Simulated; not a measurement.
**H on K(100): change of the work function**

Wanted: Δφ(θ) for H/K(100), starting from the hollow site.

Main program and level: unnamed code; plane-wave DFT, LDA, built-in PAW, in the first sound run; inputs show where later runs differ.

### 1. Set-up

The cell holds 5 atoms: 5 K. Cell: a = 5.230 Å, b = 5.230 Å, c = 28.460 Å, α = 90.0°, β = 90.0°, γ = 90.0°. Vacuum lies along c.

### 2. The clean slab

The bare slab comes first, as the zero from which every change is counted. The two lowest layers are held at bulk places and the upper ones relax. The dipole correction removes the false field that a one-sided slab makes across the periodic vacuum, so each face gets a flat vacuum level of its own.

Contents of input.yaml:

```yaml
crystal:
  lattice:
    - [5.23, 0.0, 0.0]
    - [0.0, 5.23, 0.0]
    - [0.0, 0.0, 28.46]
  atoms:
    - { symbol: K, position: [0.0, 0.0, 0.3162333099] }
    - { symbol: K, position: [0.5, 0.5, 0.408116655] }
    - { symbol: K, position: [0.0, 0.0, 0.5] }
    - { symbol: K, position: [0.5, 0.5, 0.591883345] }
    - { symbol: K, position: [0.0, 0.0, 0.6837666901] }
kpoints:
  mp_grid: { grid: [6, 6, 1] }
hamiltonian:
  xc: lda
scf:
  occupations: { method: fermi_dirac, width: 0.1 }
  convergence: { dr2_threshold: 1.0e-08 }
efield:
  axis: 3
  dipole_correction: true
  ramp_position: 0.97
  ramp_width: 0.06
relax:
  f_tol: 0.02
  max_steps: 60
  constraints: [{ sites: [0, 1] }]
output:
  write_potential: true
  write_density: true
  volumetric_format: npy
```

Run with:

```
> dft run input.yaml --threads 4 --pin off --max-ram 12288MiB --backend cpu --events-out ev --progress --plain --runs-dir out
```

Numbers of over 12 decimals in the logs are rounded to 6 here.

Log:

```text
Engine: dft, aarch64-unknown-linux-gnu
Pseudopotentials: kind: paw
Pseudopotential: K, paw, valence charge 9, recommended cutoff 420 eV (normal), K.paw
Functional definition: SPW92
  exchange = slater_x
  correlation = pw_c
Crystal: 5 atoms, lattice volume = 778.464 Å³
Basis set: ecut = 420 eV, 15279 PW (Γ)
Bands: 28, of which v1, the nominal top of the filled ones, is band 23 counted from 1 (22 counted from 0)
Symmetry: 8 space group operations
k-points: 10 of 36
Non-local potential: K, projectors of the file, l = 0: 3, l = 1: 2, l = 2: 2
PAW form: soft (Blöchl's): semilocal exchange-correlation on the pseudo side does not see the compensation charge
PAW frozen core: K, regenerated for the run's functional, and the local potential with it (the file was generated under x = pbe(κ = 0.804, μ = 0.219515), c = pbe(β = 0.066725))
PAW one-centre angular grid: K, 110 points (default); XC on 64 Gauss nodes
Initial density: superposition of atomic densities (neutral atoms: chi_scale 0, normalization atom), corrected by the library's trained network
Initial wavefunctions: pseudopotential atomic-orbital guess
Functional: x = slater, c = lda
SCF iter   1: F=—  HF=-7480.783663 eV  |F-HF|=—  |Δ(HF+E_count)|=         —  Δρ=2.15e-3  dr2=1.58e-2  ethr=1.77e-3  p=0.000 e·Å  D=3.06e-14 V/Å  ΔV_dip=-0.00 eV  dr2_dipole=4.02e-8  V_vac-E_F(+/−)=2.46/2.46 eV  ⟨swp⟩=10.7  Hψ=1521  notcnv=0
efield: sawtooth ramp at fractional position 0.9700 (set: `efield.ramp_position`, or a place that a band, a saddle search or an elastic batch's reference lends), width 0.0600; the density the first Hamiltonian is built on has a dipole p = 0.000 e·Å; the dipole correction subtracts the counter field D = 3.06e-14 V/Å, which shifts the + side's vacuum level by -0.00 eV against the − side's; the planar-averaged density in the ramp window peaks in size at 3.2e-6 e/Å³
preconditioner: auto → LDOS  [metal: Δε(μ)=0.018 eV  Ē_g=1.769 eV  σ=0.100 eV  W_gap=0.04  n_scr=58 (ndim 8)  ℏωp=3.0 eV  f_vac=0.478  D(μ)=4.70/eV (n_scr^D=8)  β→1.0]
SCF iter   2: F=—  HF=-7480.782757 eV  |F-HF|=—  |Δ(HF+E_count)|=   9.06e-4  Δρ=3.39e-4  dr2=1.36e-3  ethr=3.50e-5  p=-0.000 e·Å  D=-1.91e-6 V/Å  ΔV_dip=0.00 eV  dr2_dipole=3.36e-8  V_vac-E_F(+/−)=2.40/2.40 eV  ⟨swp⟩=3.0  Hψ=637  notcnv=0
SCF iter   3: F=—  HF=-7480.782598 eV  |F-HF|=—  |Δ(HF+E_count)|=   1.60e-4  Δρ=1.89e-4  dr2=3.28e-4  ethr=3.03e-6  p=-0.000 e·Å  D=-1.61e-6 V/Å  ΔV_dip=0.00 eV  dr2_dipole=6.73e-10  V_vac-E_F(+/−)=2.38/2.38 eV  ⟨swp⟩=2.0  Hψ=506  notcnv=0
SCF iter   4: F=—  HF=-7480.782541 eV  |F-HF|=—  |Δ(HF+E_count)|=   5.68e-5  Δρ=5.56e-5  dr2=4.32e-5  ethr=7.30e-7  p=-0.000 e·Å  D=-8.25e-7 V/Å  ΔV_dip=0.00 eV  dr2_dipole=1.09e-11  V_vac-E_F(+/−)=2.37/2.37 eV  ⟨swp⟩=2.9  Hψ=614  notcnv=0
SCF iter   5: F=—  HF=-7480.782537 eV  |F-HF|=—  |Δ(HF+E_count)|=   4.12e-6  Δρ=3.74e-5  dr2=1.14e-5  ethr=9.61e-8  p=-0.000 e·Å  D=-2.30e-7 V/Å  ΔV_dip=0.00 eV  dr2_dipole=3.47e-11  V_vac-E_F(+/−)=2.37/2.37 eV  ⟨swp⟩=2.0  Hψ=404  notcnv=0
SCF iter   6: F=—  HF=-7480.782538 eV  |F-HF|=—  |Δ(HF+E_count)|=   1.84e-6  Δρ=4.02e-6  dr2=4.23e-7  ethr=2.53e-8  p=-0.000 e·Å  D=-5.78e-8 V/Å  ΔV_dip=0.00 eV  dr2_dipole=3.79e-11  V_vac-E_F(+/−)=2.36/2.36 eV  ⟨swp⟩=2.9  Hψ=578  notcnv=0
SCF iter   7: F=—  HF=-7480.782698 eV  |F-HF|=—  |Δ(HF+E_count)|=   1.59e-4  Δρ=1.15e-6  dr2=1.89e-8  ethr=9.41e-10  p=0.000 e·Å  D=1.07e-8 V/Å  ΔV_dip=-0.00 eV  dr2_dipole=7.79e-14  V_vac-E_F(+/−)=2.36/2.36 eV  ⟨swp⟩=2.1  Hψ=326  notcnv=0
SCF iter   8: F=-7480.782698 eV  HF=-7480.782698 eV  |F-HF|=2.74e-9  |Δ(HF+E_count)|=   1.99e-9  Δρ=6.42e-7  dr2=4.21e-9  ethr=2.22e-11  p=0.000 e·Å  D=1.39e-8 V/Å  ΔV_dip=-0.00 eV  dr2_dipole=3.74e-15  V_vac-E_F(+/−)=2.36/2.36 eV  ⟨swp⟩=8.6  Hψ=1787  notcnv=0
SCF 1 converged in 8 iterations: F = -7480.782698 eV  dr2 = 4.21e-9
  greatest PAW one-centre occupation: 0.986 electrons in one spin orbital (limit 2), on the K atom at site 2 (counted from 0), in its partial waves of l = 0
relax step   1: F+E_penalty+E_count = -7480.78269761 eV  Δ(F+E_penalty+E_count) = +0.000e0 eV  max|allowed force component| = 5.907e-2 eV/Å  Δτ_max = 0.0000 Å  (8 SCF iters, accepted)
Initial density: handed on by an earlier stage of this run
Initial wavefunctions: those handed on with the density
iter 1 solved again at ethr=2.07e-5 eV; its pass at ethr=3.10e-3 eV (dr2=9.30e-3 eV) is discarded
SCF iter   1: F=—  HF=-7480.786896 eV  |F-HF|=—  |Δ(HF+E_count)|=         —  Δρ=3.26e-4  dr2=2.20e-3  ethr=2.07e-5  p=0.000 e·Å  D=9.71e-9 V/Å  ΔV_dip=-0.00 eV  dr2_dipole=6.10e-4  V_vac-E_F(+/−)=2.36/2.36 eV  ⟨swp⟩=1.1  Hψ=981  notcnv=0
efield: sawtooth ramp at fractional position 0.9700 (set: `efield.ramp_position`, or a place that a band, a saddle search or an elastic batch's reference lends), width 0.0600; the density the first Hamiltonian is built on has a dipole p = 0.000 e·Å; the dipole correction subtracts the counter field D = 9.71e-9 V/Å, which shifts the + side's vacuum level by -0.00 eV against the − side's; the planar-averaged density in the ramp window peaks in size at 9.7e-7 e/Å³
preconditioner: auto → LDOS  [metal: Δε(μ)=0.012 eV  Ē_g=1.768 eV  σ=0.100 eV  W_gap=0.03  n_scr=58 (ndim 8)  ℏωp=3.0 eV  f_vac=0.486  D(μ)=4.71/eV (n_scr^D=8)  β→1.0]
SCF iter   2: F=—  HF=-7480.786719 eV  |F-HF|=—  |Δ(HF+E_count)|=   1.77e-4  Δρ=5.78e-5  dr2=1.62e-4  ethr=4.88e-6  p=0.001 e·Å  D=1.90e-4 V/Å  ΔV_dip=-0.01 eV  dr2_dipole=3.96e-5  V_vac-E_F(+/−)=2.36/2.36 eV  ⟨swp⟩=1.0  Hψ=280  notcnv=0
SCF iter   3: F=—  HF=-7480.786725 eV  |F-HF|=—  |Δ(HF+E_count)|=   6.12e-6  Δρ=5.08e-5  dr2=2.17e-5  ethr=3.61e-7  p=0.001 e·Å  D=1.25e-4 V/Å  ΔV_dip=-0.00 eV  dr2_dipole=2.49e-6  V_vac-E_F(+/−)=2.36/2.36 eV  ⟨swp⟩=2.0  Hψ=462  notcnv=0
SCF iter   4: F=—  HF=-7480.786718 eV  |F-HF|=—  |Δ(HF+E_count)|=   7.49e-6  Δρ=1.07e-5  dr2=1.60e-6  ethr=4.83e-8  p=0.000 e·Å  D=7.40e-5 V/Å  ΔV_dip=-0.00 eV  dr2_dipole=1.79e-8  V_vac-E_F(+/−)=2.36/2.36 eV  ⟨swp⟩=2.0  Hψ=480  notcnv=0
SCF iter   5: F=—  HF=-7480.786888 eV  |F-HF|=—  |Δ(HF+E_count)|=   1.70e-4  Δρ=3.51e-6  dr2=2.06e-7  ethr=3.56e-9  p=0.000 e·Å  D=2.43e-5 V/Å  ΔV_dip=-0.00 eV  dr2_dipole=1.10e-8  V_vac-E_F(+/−)=2.36/2.36 eV  ⟨swp⟩=2.0  Hψ=458  notcnv=0
SCF iter   6: F=—  HF=-7480.786888 eV  |F-HF|=—  |Δ(HF+E_count)|=   1.11e-8  Δρ=1.53e-6  dr2=2.58e-8  ethr=4.58e-10  p=-0.000 e·Å  D=-4.65e-6 V/Å  ΔV_dip=0.00 eV  dr2_dipole=7.05e-12  V_vac-E_F(+/−)=2.36/2.36 eV  ⟨swp⟩=2.0  Hψ=516  notcnv=0
[...]
SCF iter   4: F=—  HF=-7480.797550 eV  |F-HF|=—  |Δ(HF+E_count)|=   5.39e-5  Δρ=3.16e-5  dr2=1.48e-5  ethr=4.09e-7  p=0.001 e·Å  D=1.40e-4 V/Å  ΔV_dip=-0.00 eV  dr2_dipole=2.01e-7  V_vac-E_F(+/−)=2.36/2.36 eV  ⟨swp⟩=2.0  Hψ=480  notcnv=0
SCF iter   5: F=—  HF=-7480.797550 eV  |F-HF|=—  |Δ(HF+E_count)|=   5.82e-7  Δρ=9.01e-6  dr2=1.56e-6  ethr=3.29e-8  p=-0.000 e·Å  D=-3.58e-6 V/Å  ΔV_dip=0.00 eV  dr2_dipole=1.39e-8  V_vac-E_F(+/−)=2.36/2.36 eV  ⟨swp⟩=2.0  Hψ=462  notcnv=0
SCF iter   6: F=—  HF=-7480.797717 eV  |F-HF|=—  |Δ(HF+E_count)|=   1.68e-4  Δρ=4.35e-6  dr2=2.03e-7  ethr=3.46e-9  p=-0.000 e·Å  D=-8.49e-5 V/Å  ΔV_dip=0.00 eV  dr2_dipole=4.67e-10  V_vac-E_F(+/−)=2.36/2.36 eV  ⟨swp⟩=2.0  Hψ=513  notcnv=0
SCF iter   7: F=—  HF=-7480.797717 eV  |F-HF|=—  |Δ(HF+E_count)|=   2.18e-8  Δρ=5.41e-7  dr2=1.46e-8  ethr=4.51e-10  p=-0.000 e·Å  D=-1.10e-4 V/Å  ΔV_dip=0.00 eV  dr2_dipole=5.70e-10  V_vac-E_F(+/−)=2.37/2.36 eV  ⟨swp⟩=2.0  Hψ=494  notcnv=0
SCF iter   8: F=-7480.797717 eV  HF=-7480.797717 eV  |F-HF|=5.88e-10  |Δ(HF+E_count)|=  9.97e-10  Δρ=3.40e-7  dr2=1.02e-9  ethr=2.22e-11  p=-0.000 e·Å  D=-1.15e-4 V/Å  ΔV_dip=0.00 eV  dr2_dipole=1.82e-15  V_vac-E_F(+/−)=2.37/2.36 eV  ⟨swp⟩=8.8  Hψ=1595  notcnv=0
SCF 3 converged in 8 iterations: F = -7480.797717 eV  dr2 = 1.02e-9
relax step   3: F+E_penalty+E_count = -7480.79771742 eV  Δ(F+E_penalty+E_count) = -1.083e-2 eV  max|allowed force component| = 3.869e-2 eV/Å  Δτ_max = 0.1943 Å  (8 SCF iters, accepted)
[...]
relax step   4: F+E_penalty+E_count = -7480.80540845 eV  Δ(F+E_penalty+E_count) = -7.691e-3 eV  max|allowed force component| = 1.962e-2 eV/Å  Δτ_max = 0.1948 Å  (8 SCF iters, accepted)
[...]
relax step   5: F+E_penalty+E_count = -7480.80974273 eV  Δ(F+E_penalty+E_count) = -4.334e-3 eV  max|allowed force component| = 8.790e-3 eV/Å  Δτ_max = 0.1941 Å  (8 SCF iters, accepted)
SCF iter   1: F=—  HF=-7480.810817 eV  |F-HF|=—  |Δ(HF+E_count)|=         —  Δρ=5.61e-4  dr2=7.56e-3  ethr=1.50e-4  p=-0.001 e·Å  D=-3.44e-4 V/Å  ΔV_dip=0.01 eV  dr2_dipole=2.38e-3  V_vac-E_F(+/−)=2.37/2.36 eV  ⟨swp⟩=4.2  Hψ=939  notcnv=0
efield: sawtooth ramp at fractional position 0.9700 (set: `efield.ramp_position`, or a place that a band, a saddle search or an elastic batch's reference lends), width 0.0600; the density the first Hamiltonian is built on has a dipole p = -0.001 e·Å; the dipole correction subtracts the counter field D = -3.44e-4 V/Å, which shifts the + side's vacuum level by +0.01 eV against the − side's; the planar-averaged density in the ramp window peaks in size at 9.5e-7 e/Å³
preconditioner: auto → LDOS  [metal: Δε(μ)=0.036 eV  Ē_g=1.808 eV  σ=0.100 eV  W_gap=0.09  n_scr=58 (ndim 8)  ℏωp=3.0 eV  f_vac=0.510  D(μ)=4.53/eV (n_scr^D=8)  β→1.0]
SCF iter   2: F=—  HF=-7480.810235 eV  |F-HF|=—  |Δ(HF+E_count)|=   5.81e-4  Δρ=1.05e-4  dr2=5.80e-4  ethr=1.68e-5  p=-0.001 e·Å  D=-1.66e-4 V/Å  ΔV_dip=0.00 eV  dr2_dipole=1.04e-4  V_vac-E_F(+/−)=2.37/2.36 eV  ⟨swp⟩=1.0  Hψ=360  notcnv=0
SCF iter   3: F=—  HF=-7480.810228 eV  |F-HF|=—  |Δ(HF+E_count)|=   7.22e-6  Δρ=9.30e-5  dr2=7.43e-5  ethr=1.29e-6  p=-0.001 e·Å  D=-1.61e-4 V/Å  ΔV_dip=0.00 eV  dr2_dipole=8.96e-6  V_vac-E_F(+/−)=2.37/2.36 eV  ⟨swp⟩=2.0  Hψ=426  notcnv=0
SCF iter   4: F=—  HF=-7480.810208 eV  |F-HF|=—  |Δ(HF+E_count)|=   1.96e-5  Δρ=2.01e-5  dr2=4.91e-6  ethr=1.65e-7  p=-0.001 e·Å  D=-2.62e-4 V/Å  ΔV_dip=0.01 eV  dr2_dipole=1.64e-7  V_vac-E_F(+/−)=2.37/2.36 eV  ⟨swp⟩=2.0  Hψ=486  notcnv=0
SCF iter   5: F=—  HF=-7480.810382 eV  |F-HF|=—  |Δ(HF+E_count)|=   1.74e-4  Δρ=4.65e-6  dr2=5.21e-7  ethr=1.09e-8  p=-0.001 e·Å  D=-3.20e-4 V/Å  ΔV_dip=0.01 eV  dr2_dipole=6.01e-9  V_vac-E_F(+/−)=2.37/2.36 eV  ⟨swp⟩=2.0  Hψ=457  notcnv=0
SCF iter   6: F=—  HF=-7480.810382 eV  |F-HF|=—  |Δ(HF+E_count)|=   1.02e-7  Δρ=2.86e-6  dr2=8.03e-8  ethr=1.16e-9  p=-0.002 e·Å  D=-3.63e-4 V/Å  ΔV_dip=0.01 eV  dr2_dipole=8.13e-11  V_vac-E_F(+/−)=2.37/2.36 eV  ⟨swp⟩=2.0  Hψ=506  notcnv=0
SCF iter   7: F=-7480.810382 eV  HF=-7480.810382 eV  |F-HF|=1.29e-9  |Δ(HF+E_count)|=   9.80e-9  Δρ=3.15e-7  dr2=3.73e-9  ethr=2.22e-11  p=-0.002 e·Å  D=-3.77e-4 V/Å  ΔV_dip=0.01 eV  dr2_dipole=1.03e-10  V_vac-E_F(+/−)=2.37/2.36 eV  ⟨swp⟩=7.1  Hψ=1790  notcnv=0
SCF 6 converged in 7 iterations: F = -7480.810382 eV  dr2 = 3.73e-9
relax step   6: F+E_penalty+E_count = -7480.81038241 eV  Δ(F+E_penalty+E_count) = -6.397e-4 eV  max|allowed force component| = 2.226e-3 eV/Å  Δτ_max = 0.0952 Å  (7 SCF iters, accepted)
NSCF: frozen V_eff on 10 k-points
the band table was solved once a step of the walk had ended and its energy, with any forces and stress, was formed, with the checks that follow a solve (1525 applications of the Hamiltonian). They found nothing against the state; the energy, forces and stress were not computed again (output.eigenvalues in the input reference)
WARN: The output density's exchange-correlation potential varies sharply where the density is thin. Do not read a vacuum level from v_tot or v_xc, or from such a field of the output density. On a cell that repeats whose density bears no net charge and no dipole along the vacuum's axis use v_es (v_loc + v_h of the components); under efield.dipole_correction with no amplitude use v_es + v_field, which holds any externa [...]
SCF converged after 7 iterations
Free energy (F): -7480.810382 eV
Harris-Foulkes:  -7480.810382 eV  (|F-HF|=1.29e-9)
Internal energy: -7480.668713 eV  (E = F + TS)
E sigma→0 (E₀):  -7480.739547 eV
Entropy (-TS):   -0.141670 eV (-28.334 meV/atom)
Fermi energy:    -0.460219 eV
Dipole field:    D = -0.000370 V/Å  (p = -0.001592 e·Å, saw-weighted, corrected)
Work function:   Φ+ = 2.3739 eV   Φ− = 2.3633 eV
Levels:          The Fermi level and band energies are counted from a zero that moves with the ramp; work functions are not
--- Per-component energies (eV) ---
  E_band       = -812.431904
  E_kinetic    = 1258.330759
  E_local      = -14451.908437  (includes V_loc(G=0)·N_el)
  E_nonlocal   = 78.769492
  E_hartree    = 6630.682685
  E_xc         = -656.060074
  E_vxc        = -806.125298  (∫ρ·V_xc dr)
  E_paw        = -3713.612434  (= ΣΔE_a)
  E_vpaw       = -152.863130  (= ΣTr[D̂ρ^β])
  E_aug_tail   = -0.000015  (compensation charges beyond the density's cutoff)
  E_efield     = 0.000000  (sawtooth field / dipole correction)
  E_vefield    = -0.005088  (∫n·V_field dr)
  E_ewald      = 3371.841813
  E_core_change = 1.287500  (= ΣΔE_core)
  E_smearing   = -0.141670  (= −TS)
  E_closure    = -0.000000  (closes the sum)
  Σ components = -7480.810382   (vs F -7480.810382, Δ=0.00e0)
--- Forces (eV/Å), atoms counted from 1 ---
  atom   1  K      0.00000000     0.00000000     0.05278833
  atom   2  K     -0.00000000     0.00000000    -0.05300757
  atom   3  K      0.00000000     0.00000000    -0.00222580
  atom   4  K     -0.00000000     0.00000000     0.00048371
  atom   5  K      0.00000000     0.00000000     0.00200184
  max |Σ_I F_I| component: 4.05e-5 eV/Å
--- Band table (eV; the first three rows and the last of 10) ---
  k-point 0: bands = [... 19 lower, -15.8996, -2.5889, -2.0096, -1.2016, -0.3031, 0.5049, 1.1692, 1.2110, ... 1 higher]
  k-point 1: bands = [... 19 lower, -15.9024, -2.4121, -1.8416, -1.0450, -0.1608, 0.6244, 0.8338, 1.2609, ... 1 higher]
  k-point 2: bands = [... 19 lower, -15.9027, -1.8985, -1.3542, -0.5970, -0.1091, 0.2046, 0.4089, 0.9510, ... 1 higher]
  k-point 9: bands = [... 19 lower, -15.8995, -0.0045, 0.0634, 0.2911, 0.2911, 0.5350, 0.6200, 0.6200, ... 1 higher]
--- Relaxed structure (6 steps of the walk, 6 accepted, 0 SCFs on fresh bases) ---
  F+E_penalty+E_count = -7480.81038241 eV   max|allowed force component| = 2.226e-3 eV/Å
  atoms:
    - { symbol: K, position: [0.0, 0.0, 0.3162333099] }
    - { symbol: K, position: [0.5, 0.5, 0.408116655] }
    - { symbol: K, position: [0, 0.0, 0.490361] }
    - { symbol: K, position: [0.5, 0.5, 0.573869] }
    - { symbol: K, position: [0, 0.0, 0.657715] }
```

Run time: 22 s. Hardware: 4 threads of Arm Neoverse V1, shared host; peak memory 0.84 GiB; 86 s of CPU time.

Step by step:

| step | energy less that of the first step (eV) | largest force component (eV/Å) |
| --- | --- | --- |
| 1 | 0.0000 | 0.0591 |
| 2 | -0.0042 | 0.0555 |
| 3 | -0.0150 | 0.0387 |
| 4 | -0.0227 | 0.0196 |
| 5 | -0.0270 | 0.0088 |
| 6 | -0.0277 | 0.0022 |

Forces are held to the 8 operations that the run works with; a distortion that breaks them can't arise in this run.

The atoms that moved most (Å):

| atom | dx | dy | dz | length |
| --- | --- | --- | --- | --- |
| K5 | 0.000 | 0.000 | -0.741 | 0.741 |
| K4 | 0.000 | 0.000 | -0.513 | 0.513 |
| K3 | 0.000 | 0.000 | -0.274 | 0.274 |

Final coordinates:

```xyz
5
Lattice="5.2300 0.0000 0.0000 0.0000 5.2300 0.0000 0.0000 0.0000 28.4600" Properties=species:S:1:pos:R:3
K     0.0000    0.0000    9.0000
K     2.6150    2.6150   11.6150
K     0.0000    0.0000   13.9557
K     2.6150    2.6150   16.3323
K     0.0000    0.0000   18.7186
```

This step gave:

```
energy at zero smearing   : -7480.7395 eV
work function, upper face : 2.374 eV
dipole along the normal   : -0.001592 e·Å
```

Running mean over 2.615 Å of the planar mean; the ramp of the sawtooth is left out. Electron's electrostatic potential energy less the Fermi level against z:

| z (Å) | electron's electrostatic potential energy less the Fermi level (eV) |
| --- | --- |
| 4 | 2.36 |
| 5 | 2.34 |
| 6 | 2.23 |
| 7 | 1.78 |
| 8 | 0.170 |
| 9 | -0.546 |
| 10 | -0.531 |
| 11 | -0.506 |
| 12 | -0.696 |
| 13 | -0.987 |
| 14 | -0.658 |
| 15 | -0.929 |
| 16 | -0.673 |
| 17 | -0.812 |
| 18 | -0.878 |
| 19 | -0.528 |
| 20 | 0.680 |
| 21 | 2.01 |
| 22 | 2.29 |
| 23 | 2.36 |
| 24 | 2.37 |
| 25 | 2.37 |

The relaxation took 6 steps and lowered the energy by 0.028 eV; the largest force on the free atoms ends at 0.0022 eV/Å.

The work function of the upper face is 2.37 eV.

[end of part 1 of 5]

[Logs are printed without paths, hosts, clocks, repeated set-up lines and the standing remarks that a program may print on its own settings, such as how far it seeks lower states.]

[Hosts, paths, dates, database ids (printed as entryN), source tags and the programs' standing remarks are cut or masked in the printed files.]

[Maps of the electrostatic potential energy from the program leave out the sawtooth potential of an applied field or a dipole correction, so their vacuum need not be flat; planar profiles and work functions include it.]
